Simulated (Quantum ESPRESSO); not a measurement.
# Dipole at the next field: honeycomb AlP, 1 layer

**Set-up.** Quantum ESPRESSO 7.5, PBE, SG15 norm-conserving; sawtooth field along the normal with dipole correction, ions clamped, threshold 1e-9 Ry; cell area 13.447 Å².

```tsv
field (V/Å)	dipole (e Å a cell)
0	0.00308
0.1	0.02571
0.2	0.04845
```

One more run was made and is withheld. What is the dipole at 0.4 V/Å, and what electrostatic thickness 4πα/A follows from the rows?

**Fit.** The slope is (0.04845 − (0.00308))/0.2 = 0.2268 e Å²/V, so 4πα/A = 180.95 × 0.2268/13.447 = 3.05 Å. Linear response gives p = 0.00308 + 0.2268 × (0.4) = 0.09382 e Å; a parabola through the three rows gives 0.09426.

**Check.** p = 0.09383 e Å. The line misses by 0.0 % of the induced dipole and the parabola by 0.5 %. The response is linear over this range.

**Limits.** Electrons alone respond; local and semilocal functionals tend to overscreen.

Measured cost of this study's runs, whether or not they are used above (Quantum ESPRESSO's pw.x, SCF, PBE, AlP, 2 atoms, k-mesh 12×12×1, cutoff 60 Ry): 4 runs, 41 to 48 s each, on 4 MPI ranks of Arm Neoverse V2, shared host.

[Logs are printed without paths, hosts, clocks, repeated set-up lines and the standing remarks that a program may print on its own settings, such as how far it seeks lower states.]
